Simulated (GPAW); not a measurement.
# hexane-1,6-dithiol between two Ag chains: converging a transmission, part 2 of 3

How do the numerical settings move the conductance of hexane-1,6-dithiol between two Ag chains?

GPAW 26.7.0; GPAW LCAO, PAW setups; Landauer transmission from Green's functions with principal layers (ASE), zero bias.

So far, conductance (G₀): step 2 (the reference run) 0.00987; step 4 (energies [-3, 3, 0.1] eV) 0.0102; step 5 (energies [-3, 3, 0.025] eV) 0.00961; step 6 (energies [-3, 3, 0.0125] eV) 0.00964; step 8 (smearing 0.01 eV) 0.0658. Also open channels of the lead at the Fermi level (one spin): 1 in steps 2, 4 and 8.

## (9) Smearing: width = 0.03

Contents of run.py:

```python
import json
import numpy as np
from ase import Atoms
from ase.transport.calculators import TransportCalculator
from gpaw import GPAW, FermiDirac
from gpaw.lcao.tools import get_lcao_hamiltonian
from scipy.linalg import eigh

# The junction with lead layers at both ends, along the third cell vector
device = Atoms(
    ['Ag', 'Ag', 'Ag', 'Ag', 'Ag', 'Ag', 'S', 'H', 'C', 'H', 'H', 'C', 'H', 'H', 'C', 'H', 'H', 'C', 'H', 'H', 'C', 'H', 'H', 'C', 'H', 'S', 'Ag', 'Ag', 'Ag', 'Ag', 'Ag', 'Ag'],
    positions=[
        [6.24094, 5.16901, 1.33000],
        [6.24094, 5.16901, 3.99000],
        [6.24094, 5.16901, 6.65000],
        [6.24094, 5.16901, 9.31000],
        [6.24094, 5.16901, 11.97000],
        [6.24094, 5.16901, 14.63000],
        [7.47113, 5.09213, 16.73578],
        [6.33224, 6.58729, 18.22548],
        [6.68979, 5.55586, 18.30717],
        [5.82190, 4.90811, 18.46698],
        [8.55348, 6.06410, 19.28198],
        [7.68278, 5.41968, 19.45769],
        [8.04715, 4.38647, 19.52082],
        [6.66687, 6.83702, 20.73472],
        [7.03385, 5.80486, 20.78982],
        [6.16469, 5.16174, 20.97430],
        [8.89146, 6.31885, 21.76537],
        [8.02326, 5.67428, 21.94932],
        [8.39179, 4.64263, 22.00346],
        [7.00368, 7.08802, 23.21903],
        [7.37389, 6.05690, 23.28194],
        [6.50704, 5.40772, 23.45890],
        [9.23187, 6.58192, 24.26861],
        [8.36969, 5.92738, 24.43131],
        [8.73503, 4.89866, 24.51222],
        [7.59261, 6.38738, 26.00654],
        [6.24094, 5.16901, 27.63201],
        [6.24094, 5.16901, 30.29201],
        [6.24094, 5.16901, 32.95201],
        [6.24094, 5.16901, 35.61201],
        [6.24094, 5.16901, 38.27201],
        [6.24094, 5.16901, 40.93201]],
    cell=[[12.48187, 0.0, 0.0], [0.0, 10.33802, 0.0], [0.0, 0.0, 42.26201]],
    pbc=True)

# One principal layer of the lead: the first 4 atoms of the device
lead = Atoms(
    ['Ag', 'Ag', 'Ag', 'Ag'],
    positions=[
        [6.24094, 5.16901, 1.33000],
        [6.24094, 5.16901, 3.99000],
        [6.24094, 5.16901, 6.65000],
        [6.24094, 5.16901, 9.31000]],
    cell=[[12.48187, 0.0, 0.0], [0.0, 10.33802, 0.0], [0.0, 0.0, 10.64]],
    pbc=True)

settings = dict(mode='lcao', basis='dzp', xc='LDA', h=0.2,
                occupations=FermiDirac(0.03), maxiter=250,
                mixer=dict(beta=0.1, nmaxold=8, weight=100.0),
                convergence=dict(density=0.0001))
energies = np.arange(-3, 3 + 1e-9, 0.075)
eta = 0.0001
n1, n2 = 1, 1
# k and -k transmit alike, so half of the mesh across the current serves
mesh = [(i, j) for i in range(n1) for j in range(n2) if (i, j) <= (-i % n1, -j % n2)]
weights = np.array([1 if (i, j) == (-i % n1, -j % n2) else 2 for i, j in mesh]) / (n1 * n2)

# [... helper functions left out ...]
fermi_lead = ground_state(lead, (1, 1, 11), 'lead.txt')
fermi_device = ground_state(device, (1, 1, 2), 'device.txt')
# [... loop over the mesh left out, but for ...]
        # Shift the lead onto the potential of the device's first layer
        shift = ((H[:, 0, 0] - H0[:, 0, 0]) / S0[0, 0]).real.mean()
# [...]
kT = 8.617333e-5 * 300
bias = [0.1, 0.2, 0.5, 1.0, 1.5, 2.0]
# [... integrals and printing left out ...]
```

The run is started by

```bash
OMP_NUM_THREADS=1 OPENBLAS_NUM_THREADS=2 python run.py
```

Run time: 4 min. Hardware: 2 threads of Intel Xeon Platinum 8175M at 2.50GHz (Skylake/Cascade Lake), shared host; peak memory 2.2 GiB.

This step gave:

| Item | Value |
| --- | --- |
| conductance | 0.05061 G₀ |
| largest misfit of the first principal layer | 0.1386 eV |
| shift that aligns the lead | -0.03614 eV |
| transmission at the Fermi level (one spin) | 0.02568 |

One spin. Transmission, zone mean against energy, zero at the Fermi level:

| energy (eV) | transmission, zone mean |
| --- | --- |
| -3.0000 | 0.664 |
| -2.7750 | 0.227 |
| -2.4750 | 0.268 |
| -2.3250 | 0.925 |
| -2.2500 | 0.464 |
| -2.0250 | 0.117 |
| -1.7250 | 0.0138 |
| -1.5000 | 1.4e-6 |
| -1.2750 | 0 |
| -0.9750 | 8.0e-4 |
| -0.7500 | 0.0224 |
| -0.5250 | 0.00414 |
| -0.2250 | 0.0115 |
| -0.0750 | 0.261 |
| 0.0000 | 0.0257 |
| 0.2250 | 0.00238 |
| 0.5250 | 6.6e-4 |
| 0.7500 | 3.8e-4 |
| 0.9750 | 2.5e-4 |
| 1.2750 | 1.5e-4 |
| 1.5000 | 9.8e-5 |
| 1.7250 | 6.6e-5 |
| 2.0250 | 3.7e-5 |
| 2.2500 | 2.2e-5 |
| 2.4750 | 1.0e-5 |
| 2.7750 | 8.9e-7 |
| 3.0000 | 1.3e-6 |

Crossings of the lead's bands, unfolded to its shortest repeat. Open channels, zone mean against energy, zero at the Fermi level:

energy (eV), open channels, zone mean and a bar:
```
    -3.00       3.00 ##################
    -2.77       3.00 ##################
    -2.55       3.00 ##################
    -2.40       5.00 ##############################
    -2.17       5.00 ##############################
    -1.95       3.00 ##################
    -1.73       3.00 ##################
    -1.57       1.00 ######
    -1.35       0.00 
    -1.12       0.00 
    -0.90       1.00 ######
    -0.75       1.00 ######
    -0.53       1.00 ######
    -0.30       1.00 ######
    -0.07       1.00 ######
     0.00       1.00 ######
     0.07       1.00 ######
     0.30       1.00 ######
     0.53       1.00 ######
     0.75       1.00 ######
     0.90       1.00 ######
     1.12       1.00 ######
     1.35       1.00 ######
     1.57       1.00 ######
     1.73       1.00 ######
     1.95       1.00 ######
     2.17       1.00 ######
     2.40       1.00 ######
     2.55       1.00 ######
     2.77       1.00 ######
     3.00       1.00 ######
```

Not self-consistent under bias; the bias window is split evenly. The current through one cell, from the zero-bias transmission by bias:

| bias (V) | current through one cell, from the zero-bias transmission (μA) |
| --- | --- |
| 0.100 | 0.437 |
| 0.200 | 0.986 |
| 0.500 | 1.72 |
| 1.000 | 1.84 |
| 1.500 | 2.07 |
| 2.000 | 2.25 |

The conductance, 0.0506 G₀, lies a factor of 5.1 above that of the base run. One computed point stands apart from its neighbours (T = 0.261 at -0.075 eV, between 0.0622 and 0.0257), which enters the thermal average.

## (10) Varying the smearing: width = 0.2

Changes to run.py since step 9:

```diff
@@ -59,3 +59,3 @@
 settings = dict(mode='lcao', basis='dzp', xc='LDA', h=0.2,
-                occupations=FermiDirac(0.03), maxiter=250,
+                occupations=FermiDirac(0.2), maxiter=250,
                 mixer=dict(beta=0.1, nmaxold=8, weight=100.0),
```

Elapsed: 3.8 min, on 2 threads; peak memory 2.2 GiB.

One spin. Table of transmission, zone mean by energy, zero at the Fermi level:

| energy (eV) | transmission, zone mean |
| --- | --- |
| -3.0000 | 0.419 |
| -2.7750 | 0.0196 |
| -2.4750 | 0.988 |
| -2.2500 | 0.0976 |
| -2.0250 | 0.0264 |
| -1.7250 | 0.00279 |
| -1.5000 | 0 |
| -1.2750 | 0 |
| -0.9750 | 0.0395 |
| -0.7500 | 0.00846 |
| -0.5250 | 0.0119 |
| -0.3750 | 0.363 |
| -0.2250 | 0.0158 |
| 0.0000 | 0.00330 |
| 0.2250 | 0.00138 |
| 0.5250 | 5.9e-4 |
| 0.7500 | 3.6e-4 |
| 0.9750 | 2.3e-4 |
| 1.2750 | 1.4e-4 |
| 1.5000 | 9.8e-5 |
| 1.7250 | 6.7e-5 |
| 2.0250 | 3.7e-5 |
| 2.2500 | 2.1e-5 |
| 2.4750 | 8.7e-6 |
| 2.7750 | 2.4e-7 |
| 3.0000 | 3.5e-6 |

The conductance, 0.00345 G₀, lies 65 % below that of the base run.

## (11) Smearing: width = 0.4

Changes to run.py since step 10:

```diff
@@ -59,3 +59,3 @@
 settings = dict(mode='lcao', basis='dzp', xc='LDA', h=0.2,
-                occupations=FermiDirac(0.2), maxiter=250,
+                occupations=FermiDirac(0.4), maxiter=250,
                 mixer=dict(beta=0.1, nmaxold=8, weight=100.0),
```

The job ended after 3.9 min (2 threads; peak memory 2.2 GiB).

One spin. The transmission, zone mean by energy, zero at the Fermi level:

| energy (eV) | transmission, zone mean |
| --- | --- |
| -3.0000 | 0.0399 |
| -2.7750 | 0.576 |
| -2.7000 | 0.866 |
| -2.4750 | 0.0853 |
| -2.2500 | 0.0194 |
| -2.0250 | 0.00486 |
| -1.7250 | 0 |
| -1.5000 | 0 |
| -1.2750 | 1.5e-6 |
| -0.9750 | 0.00641 |
| -0.7500 | 0.0399 |
| -0.6750 | 0.323 |
| -0.5250 | 0.0150 |
| -0.2250 | 0.00244 |
| 0.0000 | 0.00126 |
| 0.2250 | 7.5e-4 |
| 0.5250 | 4.1e-4 |
| 0.7500 | 2.8e-4 |
| 0.9750 | 1.9e-4 |
| 1.2750 | 1.2e-4 |
| 1.5000 | 8.2e-5 |
| 1.7250 | 5.4e-5 |
| 2.0250 | 2.7e-5 |
| 2.2500 | 1.3e-5 |
| 2.4750 | 2.9e-6 |
| 2.7750 | 1.8e-6 |
| 3.0000 | 0.00120 |

The conductance, 0.00127 G₀, lies a factor of 7.8 below that of the base run.

## (12) Convergence in the smearing

This step: convergence of the conductance (GPAW 26.7.0).

The conductance by smearing:

| smearing (eV) | conductance (G₀) |
| --- | --- |
| 0.010 | 0.0658 |
| 0.030 | 0.0506 |
| 0.100 | 0.00987 |
| 0.200 | 0.00345 |
| 0.400 | 0.00127 |

## (13) Periods in a principal layer

A principal layer must be long enough that orbitals couple only to the neighbouring layers.

This step: GPAW LCAO, PAW setups; Landauer transmission from Green's functions with principal layers (ASE), zero bias (GPAW 26.7.0).

Changes to run.py since step 11:

```diff
@@ -47,11 +47,9 @@
 
-# One principal layer of the lead: the first 4 atoms of the device
+# One principal layer of the lead: the first 2 atoms of the device
 lead = Atoms(
-    ['Ag', 'Ag', 'Ag', 'Ag'],
+    ['Ag', 'Ag'],
     positions=[
         [6.24094, 5.16901, 1.33000],
-        [6.24094, 5.16901, 3.99000],
-        [6.24094, 5.16901, 6.65000],
-        [6.24094, 5.16901, 9.31000]],
-    cell=[[12.48187, 0.0, 0.0], [0.0, 10.33802, 0.0], [0.0, 0.0, 10.64]],
+        [6.24094, 5.16901, 3.99000]],
+    cell=[[12.48187, 0.0, 0.0], [0.0, 10.33802, 0.0], [0.0, 0.0, 5.32]],
     pbc=True)
@@ -59,3 +57,3 @@
 settings = dict(mode='lcao', basis='dzp', xc='LDA', h=0.2,
-                occupations=FermiDirac(0.4), maxiter=250,
+                occupations=FermiDirac(0.1), maxiter=250,
                 mixer=dict(beta=0.1, nmaxold=8, weight=100.0),
@@ -70,3 +68,3 @@
 # [... helper functions left out ...]
-fermi_lead = ground_state(lead, (1, 1, 11), 'lead.txt')
+fermi_lead = ground_state(lead, (1, 1, 21), 'lead.txt')
 fermi_device = ground_state(device, (1, 1, 2), 'device.txt')
```

The job ended after 3.7 min (2 threads; peak memory 2.1 GiB).

Numbers from this step:

```
conductance                                             : 0.01347 G₀
largest coupling past the next principal layer          : 0.1988 eV
largest misfit of the first principal layer             : 0.04723 eV
shift that aligns the lead                              : 0.005733 eV
basis functions of a principal layer                    : 54
transmission at the Fermi level (one spin)              : 0.01507
open channels of the lead at the Fermi level (one spin) : 2
```

One spin. The transmission, zone mean by energy, zero at the Fermi level:

energy (eV), log10 transmission, zone mean and a bar from the least value:
```
    -3.00       -0.3 #############################
    -2.92       -0.2 #############################
    -2.85       -0.5 #############################
    -2.70       -1.7 #########################
    -2.55       -0.9 ###########################
    -2.40        0.0 ##############################
    -2.33       -0.2 ##############################
    -2.17       -0.8 ############################
    -2.10       -0.4 #############################
    -2.02       -1.2 ##########################
    -1.88       -1.6 #########################
    -1.73       -1.4 ##########################
    -1.57       -4.2 #################
    -1.35       -9.3 ##
    -1.20       -9.2 ##
    -1.05       -7.6 #######
    -0.90       -1.6 #########################
    -0.75       -1.7 #########################
    -0.60       -2.2 ########################
    -0.38       -2.0 ########################
    -0.23       -0.5 #############################
    -0.07       -1.8 #########################
     0.00       -1.8 #########################
     0.07       -2.2 #######################
     0.23       -2.6 ######################
     0.38       -3.0 #####################
     0.60       -3.3 ####################
     0.75       -3.5 ####################
     0.90       -3.6 ###################
     1.05       -3.8 ###################
     1.20       -8.0 ######
     1.35      -10.0 
     1.57       -3.6 ###################
     1.73       -4.1 ##################
     1.88       -4.3 #################
     2.02       -4.4 #################
     2.17       -4.6 ################
     2.33       -4.7 ################
     2.55       -5.1 ###############
     2.70       -5.5 ##############
     2.85       -6.5 ###########
     3.00       -5.9 ############
```

Crossings of the lead's bands, unfolded to its shortest repeat. The open channels, zone mean by energy, zero at the Fermi level:

| energy (eV) | open channels, zone mean |
| --- | --- |
| -3.0000 | 4 |
| -2.7750 | 4 |
| -2.4750 | 4 |
| -2.2500 | 6 |
| -2.0250 | 4 |
| -1.7250 | 4 |
| -1.5000 | 2 |
| -1.2750 | 1 |
| -0.9750 | 2 |
| -0.7500 | 2 |
| -0.5250 | 2 |
| -0.2250 | 2 |
| 0.0000 | 2 |
| 0.2250 | 2 |
| 0.5250 | 2 |
| 0.7500 | 2 |
| 0.9750 | 2 |
| 1.2750 | 2 |
| 1.5000 | 2 |
| 1.7250 | 2 |
| 2.0250 | 2 |
| 2.2500 | 2 |
| 2.4750 | 2 |
| 2.7750 | 2 |
| 3.0000 | 2 |

Not self-consistent under bias; the bias window is split evenly. The current through one cell, from the zero-bias transmission by bias:

| bias (V) | current through one cell, from the zero-bias transmission (μA) |
| --- | --- |
| 0.100 | 0.106 |
| 0.200 | 0.241 |
| 0.500 | 1.68 |
| 1.000 | 2.39 |
| 1.500 | 2.60 |
| 2.000 | 2.93 |

The conductance, 0.0135 G₀, lies 36 % above that of the base run. Couplings past the next layer reach 0.20 eV, too large to drop without error; the matrix elements of the cell's first layer differ from the bulk lead's by up to 0.047 eV. That layer keeps its own values in the calculation, and only beyond it is the lead taken as perfect.

## (14) Varying the periods in a principal layer

Changes to run.py since step 13:

```diff
@@ -47,9 +47,10 @@
 
-# One principal layer of the lead: the first 2 atoms of the device
+# One principal layer of the lead: the first 3 atoms of the device
 lead = Atoms(
-    ['Ag', 'Ag'],
+    ['Ag', 'Ag', 'Ag'],
     positions=[
         [6.24094, 5.16901, 1.33000],
-        [6.24094, 5.16901, 3.99000]],
-    cell=[[12.48187, 0.0, 0.0], [0.0, 10.33802, 0.0], [0.0, 0.0, 5.32]],
+        [6.24094, 5.16901, 3.99000],
+        [6.24094, 5.16901, 6.65000]],
+    cell=[[12.48187, 0.0, 0.0], [0.0, 10.33802, 0.0], [0.0, 0.0, 7.98]],
     pbc=True)
@@ -68,3 +69,3 @@
 # [... helper functions left out ...]
-fermi_lead = ground_state(lead, (1, 1, 21), 'lead.txt')
+fermi_lead = ground_state(lead, (1, 1, 14), 'lead.txt')
 fermi_device = ground_state(device, (1, 1, 2), 'device.txt')
```

It took 3.7 min on 2 threads; peak memory 2.1 GiB.

Numbers from this step:

| Item | Value |
| --- | --- |
| conductance | 0.009769 G₀ |
| thermopower | 92.29 μV/K |
| largest coupling past the next principal layer | 0.02007 eV |
| largest misfit of the first principal layer | 0.07650 eV |
| shift that aligns the lead | 0.005686 eV |
| basis functions of a principal layer | 81 |
| transmission at the Fermi level (one spin) | 0.008026 |
| open channels of the lead at the Fermi level (one spin) | 1 |

One spin. The transmission, zone mean by energy, zero at the Fermi level:

energy (eV), log10 transmission, zone mean and a bar from the least value:
```
  -3.0000       -0.3 #############################
  -2.9250       -0.2 #############################
  -2.7750       -0.7 ############################
  -2.4750       -0.5 #############################
  -2.4000        0.0 ##############################
  -2.2500       -0.6 ############################
  -2.1000       -0.4 #############################
  -2.0250       -1.2 ###########################
  -1.7250       -2.1 ########################
  -1.5000       -4.9 ################
  -1.2750      -10.1 
  -0.9750       -2.4 #######################
  -0.7500       -1.7 #########################
  -0.5250       -2.3 #######################
  -0.2250       -0.4 #############################
   0.0000       -2.1 ########################
   0.2250       -2.7 ######################
   0.5250       -3.2 #####################
   0.7500       -3.5 ####################
   0.9750       -3.6 ###################
   1.2750       -3.8 ###################
   1.5000       -4.0 ##################
   1.7250       -4.1 ##################
   2.0250       -4.4 #################
   2.2500       -4.6 ################
   2.4750       -4.9 ###############
   2.7750       -5.6 ##############
   3.0000       -5.5 ##############
```

Crossings of the lead's bands, unfolded to its shortest repeat. Table of open channels, zone mean by energy, zero at the Fermi level:

| energy (eV) | open channels, zone mean |
| --- | --- |
| -3.00 | 3 |
| -2.77 | 3 |
| -2.55 | 3 |
| -2.40 | 3 |
| -2.17 | 5 |
| -1.95 | 3 |
| -1.73 | 3 |
| -1.57 | 1 |
| -1.35 | 0 |
| -1.12 | 0 |
| -0.90 | 1 |
| -0.75 | 1 |
| -0.53 | 1 |
| -0.30 | 1 |
| -0.07 | 1 |
| 0.00 | 1 |
| 0.07 | 1 |
| 0.30 | 1 |
| 0.53 | 1 |
| 0.75 | 1 |
| 0.90 | 1 |
| 1.12 | 1 |
| 1.35 | 1 |
| 1.57 | 1 |
| 1.73 | 1 |
| 1.95 | 1 |
| 2.17 | 1 |
| 2.40 | 1 |
| 2.55 | 1 |
| 2.77 | 1 |
| 3.00 | 1 |

Not self-consistent under bias; the bias window is split evenly. Table of current through one cell, from the zero-bias transmission by bias:

| bias (V) | current through one cell, from the zero-bias transmission (μA) |
| --- | --- |
| 0.100 | 0.0816 |
| 0.200 | 0.207 |
| 0.500 | 1.63 |
| 1.000 | 2.33 |
| 1.500 | 2.53 |
| 2.000 | 2.88 |

The conductance, 0.00977 G₀, lies 1.0 % below that of the base run. Couplings past the next layer reach 0.020 eV, too large to drop without error; the matrix elements of the cell's first layer differ from the bulk lead's by up to 0.077 eV. That layer keeps its own values in the calculation, and only beyond it is the lead taken as perfect.

## (15) Periods in a principal layer

Changes to run.py since step 14:

```diff
@@ -47,5 +47,5 @@
 
-# One principal layer of the lead: the first 3 atoms of the device
+# One principal layer of the lead: the first 5 atoms of the device
 lead = Atoms(
-    ['Ag', 'Ag', 'Ag'],
+    ['Ag', 'Ag', 'Ag', 'Ag', 'Ag'],
     positions=[
@@ -53,4 +53,6 @@
         [6.24094, 5.16901, 3.99000],
-        [6.24094, 5.16901, 6.65000]],
-    cell=[[12.48187, 0.0, 0.0], [0.0, 10.33802, 0.0], [0.0, 0.0, 7.98]],
+        [6.24094, 5.16901, 6.65000],
+        [6.24094, 5.16901, 9.31000],
+        [6.24094, 5.16901, 11.97000]],
+    cell=[[12.48187, 0.0, 0.0], [0.0, 10.33802, 0.0], [0.0, 0.0, 13.3]],
     pbc=True)
@@ -69,3 +71,3 @@
 # [... helper functions left out ...]
-fermi_lead = ground_state(lead, (1, 1, 14), 'lead.txt')
+fermi_lead = ground_state(lead, (1, 1, 9), 'lead.txt')
 fermi_device = ground_state(device, (1, 1, 2), 'device.txt')
```

The job ended after 4 min (2 threads; peak memory 2.2 GiB).

One spin. Transmission, zone mean against energy, zero at the Fermi level:

| energy (eV) | transmission, zone mean |
| --- | --- |
| -3.00 | 0.538 |
| -2.92 | 0.619 |
| -2.85 | 0.326 |
| -2.70 | 0.0198 |
| -2.55 | 0.135 |
| -2.40 | 0.918 |
| -2.33 | 0.673 |
| -2.17 | 0.145 |
| -2.10 | 0.355 |
| -2.02 | 0.0621 |
| -1.88 | 0.0249 |
| -1.73 | 0.00864 |
| -1.57 | 6.4e-5 |
| -1.35 | 0 |
| -1.20 | 0 |
| -1.05 | 9.7e-11 |
| -0.90 | 0.0203 |
| -0.75 | 0.0210 |
| -0.60 | 0.00647 |
| -0.38 | 0.00966 |
| -0.23 | 0.357 |
| -0.07 | 0.0176 |
| 0.00 | 0.00812 |
| 0.07 | 0.00465 |
| 0.23 | 0.00203 |
| 0.38 | 0.00110 |
| 0.60 | 5.5e-4 |
| 0.75 | 3.9e-4 |
| 0.90 | 2.9e-4 |
| 1.05 | 2.2e-4 |
| 1.20 | 1.7e-4 |
| 1.35 | 1.3e-4 |
| 1.57 | 9.2e-5 |
| 1.73 | 7.1e-5 |
| 1.88 | 5.4e-5 |
| 2.02 | 4.0e-5 |
| 2.17 | 2.8e-5 |
| 2.33 | 1.9e-5 |
| 2.55 | 7.6e-6 |
| 2.70 | 2.6e-6 |
| 2.85 | 1.2e-7 |
| 3.00 | 1.3e-6 |

The conductance equals that of the base run to 0.2 %. Couplings past the next layer reach 1.1e-7 eV, small enough to drop; the matrix elements of the cell's first layer differ from the bulk lead's by up to 0.17 eV. That layer keeps its own values in the calculation, and only beyond it is the lead taken as perfect.

## (16) Convergence in the periods in a principal layer

This step: convergence of the conductance (GPAW 26.7.0).

Conductance against periods in a principal layer:

| periods in a principal layer | conductance (G₀) |
| --- | --- |
| 2.00 | 0.0135 |
| 3.00 | 0.00977 |
| 4.00 | 0.00987 |
| 5.00 | 0.00987 |

(Continued in part 3 of 3.)

[Logs are printed without paths, hosts, clocks, repeated set-up lines and the standing remarks that a program may print on its own settings, such as how far it seeks lower states.]

[Hosts, paths, dates, database ids (printed as entryN), source tags and the programs' standing remarks are cut or masked in the printed files.]
